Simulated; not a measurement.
# Simulated STM of V(100)-(2x1) missing row, part 3 of 3

Wanted: filled- and empty-state images of V(100)-(2x1) missing row.

Plane-wave DFT, PBE-D3(BJ), built-in PAW (the session's first sound run).

So far, work function, upper face (eV): step 2 (relaxation) 3.62; step 3 (band densities for the images) 3.59.

## Step 5: The same run with other settings

Level of this step: plane-wave DFT, PBE-D3(BJ), built-in PAW; Tersoff-Hamann images.

Another changed input: it repeats the earlier run that gave the images with efield.amplitude to 0.2 and efield.dipole_correction from true to false; its output block differs too.

File input.yaml:

```yaml
crystal:
  lattice:
    - [6.04, 0.0, 0.0]
    - [0.0, 3.02, 0.0]
    - [0.0, 0.0, 23.04]
  atoms:
    - { symbol: V, position: [0.0, 0.0, 0.3689236111] }
    - { symbol: V, position: [0.5, 0.0, 0.3689236111] }
    - { symbol: V, position: [0.25, 0.5, 0.4344618056] }
    - { symbol: V, position: [0.75, 0.5, 0.4344618056] }
    - { symbol: V, position: [0.0, 0.0, 0.4937541282] }
    - { symbol: V, position: [0.5, 0.0, 0.4973980324] }
    - { symbol: V, position: [0.2410783547, 0.5, 0.5602083995] }
    - { symbol: V, position: [0.7589216453, 0.5, 0.5602083995] }
    - { symbol: V, position: [0.0, 0.0, 0.6120567341] }
kpoints:
  mp_grid: { grid: [10, 20, 1] }
hamiltonian:
  xc: pbe
  dispersion: d3bj
scf:
  occupations: { method: fermi_dirac, width: 0.05 }
  convergence: { dr2_threshold: 1.0e-09 }
  n_extra_bands: 20
efield:
  axis: 3
  dipole_correction: false
  ramp_position: 0.97
  ramp_width: 0.06
  amplitude: 0.2
output:
  band_densities: [{ e_range: [-0.5, 0] }, { e_range: [0, 0.5] }]
  write_potential: true
  write_density: true
  volumetric_format: npy
```

The run is started by

```bash
> dft run input.yaml --threads 2 --pin off --max-ram 3072MiB --backend cpu --events-out ev --progress --plain --runs-dir out
```

Numbers of over 12 decimals in the logs are rounded to 6 here.

What it wrote:

```text
[...]
Crystal: 9 atoms, lattice volume = 420.268 Å³
Basis set: ecut = 420 eV, 8155 PW (Γ)
Bands: 79, of which v1, the nominal top of the filled ones, is band 59 counted from 1 (58 counted from 0)
Symmetry: 4 space group operations
[...]
k-points: 66 of 200
[...]
SCF iter   1: F=—  HF=-26210.519464 eV  |F-HF|=—  |Δ(HF+E_count)|=         —  Δρ=5.17e-2  dr2=1.13e2  ethr=1.77e-3  p=0.032 e·Å  V_vac-E_F(+/−)=5.85/1.67 eV  ⟨swp⟩=9.2  Hψ=23402  notcnv=0  defer=71
[...]
SCF iter  14: F=-26209.430919 eV  HF=-26209.430919 eV  |F-HF|=1.49e-10  |Δ(HF+E_count)|=  6.55e-10  Δρ=1.68e-7  dr2=1.96e-10  ethr=1.00e-12  p=0.373 e·Å  V_vac-E_F(+/−)=5.79/1.90 eV  ⟨swp⟩=1.1  Hψ=11239  notcnv=0
SCF 1 converged in 14 iterations: F = -26209.430919 eV  dr2 = 1.96e-10
[...]
SCF converged after 14 iterations
Free energy (F): -26209.430919 eV
[...]
Internal energy: -26209.334459 eV  (E = F + TS)
E sigma→0 (E₀):  -26209.382689 eV
Entropy (-TS):   -0.096459 eV (-10.718 meV/atom)
Fermi energy:    2.169880 eV
Dipole field:    D = 0.160803 V/Å  (p = 0.373472 e·Å, saw-weighted)
Work function:   not extracted (applied field tilts the vacuum); planar V_es + V_field profile in the machine report
[...]
--- Band table (eV; the first three rows and the last of 66) ---
  k-point 0: bands = [... 55 lower, 2.1075, 2.1856, 2.4016, 2.4058, 2.4136, 2.4322, 2.5516, 2.5533, ... 16 higher]
  k-point 1: bands = [... 55 lower, 2.1726, 2.1738, 2.3156, 2.4013, 2.4073, 2.4562, 2.5561, 2.5873, ... 16 higher]
  k-point 2: bands = [... 55 lower, 2.1185, 2.1673, 2.2653, 2.4077, 2.4344, 2.5505, 2.5661, 2.6567, ... 16 higher]
  k-point 65: bands = [... 55 lower, 1.7621, 1.7687, 1.9780, 1.9906, 2.0376, 2.4553, 2.5128, 2.6795, ... 16 higher]
--- Band densities, each state counted as filled ---
  window                                       electrons  max residual (eV)  cut levels
  e_range: [-0.5, 0]                            6.960000             2.8e-6           0
  e_range: [0, 0.5]                             8.380000             1.1e-4           0
```

The job ended after 2.8 min (2 threads of Arm Neoverse V2, shared host; peak memory 2.3 GiB; 5.6 min of CPU time).

```tsv
quantity	this run	earlier run	difference
dipole along the normal (e·Å)	0.3735	0.02642	0.35
decay constant at -0.5 V (Å⁻¹)	1.179	1.030	0.15
corrugation at -0.5 V, setpoint from 3 Å (Å)	1.199	1.357	-0.16
decay constant at +0.5 V (Å⁻¹)	1.098	0.9468	0.15
corrugation at +0.5 V, setpoint from 3 Å (Å)	1.186	1.296	-0.11
```

The applied field differs between the two, so the dipoles differ in any case.

With the dipole correction off, the periodic images add a field of their own to the typed one.

Besides the dipole, what moves beyond 0.01 in its unit (for the dipole 0.5 % and 5e-5 e·Å, for corrugations under 0.1 Å a tenth of their size): corrugation at -0.5 V, setpoint from 3 Å (-0.159 Å), decay constant at +0.5 V (+0.151 Å⁻¹), decay constant at -0.5 V (+0.149 Å⁻¹) and corrugation at +0.5 V, setpoint from 3 Å (-0.11 Å).

These numbers are not those of the isolated slab.

## Step 6: Outcome

```
work function                                                       : 3.59 eV
filled states, sample bias -0.1 V, setpoint the mean density at 3 Å : corrugation 1.3 Å, highest 1.5 Å off the nearest upper atom (V)
filled states, sample bias -0.1 V, setpoint the mean density at 5 Å : corrugation 0.69 Å, highest 1.5 Å off the nearest upper atom (V)
filled states, sample bias -0.5 V, setpoint the mean density at 3 Å : corrugation 1.4 Å, highest 1.5 Å off the nearest upper atom (V)
filled states, sample bias -0.5 V, setpoint the mean density at 5 Å : corrugation 0.71 Å, highest 1.5 Å off the nearest upper atom (V)
filled states, sample bias -1 V, setpoint the mean density at 3 Å   : corrugation 0.86 Å, highest 1.5 Å off the nearest upper atom (V)
filled states, sample bias -1 V, setpoint the mean density at 5 Å   : corrugation 0.50 Å, highest 1.5 Å off the nearest upper atom (V)
empty states, sample bias +0.1 V, setpoint the mean density at 5 Å  : corrugation 1.0 Å, highest 1.5 Å off the nearest upper atom (V)
empty states, sample bias +0.5 V, setpoint the mean density at 3 Å  : corrugation 1.3 Å, highest 1.5 Å off the nearest upper atom (V)
empty states, sample bias +0.5 V, setpoint the mean density at 5 Å  : corrugation 0.50 Å, highest 1.5 Å off the nearest upper atom (V)
empty states, sample bias +1 V, setpoint the mean density at 3 Å    : corrugation 1.1 Å, highest 1.5 Å off the nearest upper atom (V)
empty states, sample bias +1 V, setpoint the mean density at 5 Å    : corrugation 0.56 Å, highest 1.5 Å off the nearest upper atom (V)
```

What this shows: The bright spots lie over a site between the upper atoms in the filled states and over a site between the upper atoms in the empty states, with corrugations from 0.50 to 1.4 Å. Between 3 and 5 Å the density falls as exp(−2κz) with κ from 0.92 to 1.05 Å⁻¹, so the current drops by a factor of 6.4 to 8.2 per ångström. Windows of 0.1 eV or less hold few states of the mesh, so their images are sensitive to sampling. The Tersoff-Hamann model takes an s-wave tip and leaves out forces between tip and sample. The in-plane cell was held at the value typed in, not relaxed. The main runs have no spin polarisation; a magnetic state could lie lower and would change these results.

[Logs are printed without paths, hosts, clocks, repeated set-up lines and the standing remarks that a program may print on its own settings, such as how far it seeks lower states.]

[Hosts, paths, dates, database ids (printed as entryN), source tags and the programs' standing remarks are cut or masked in the printed files.]
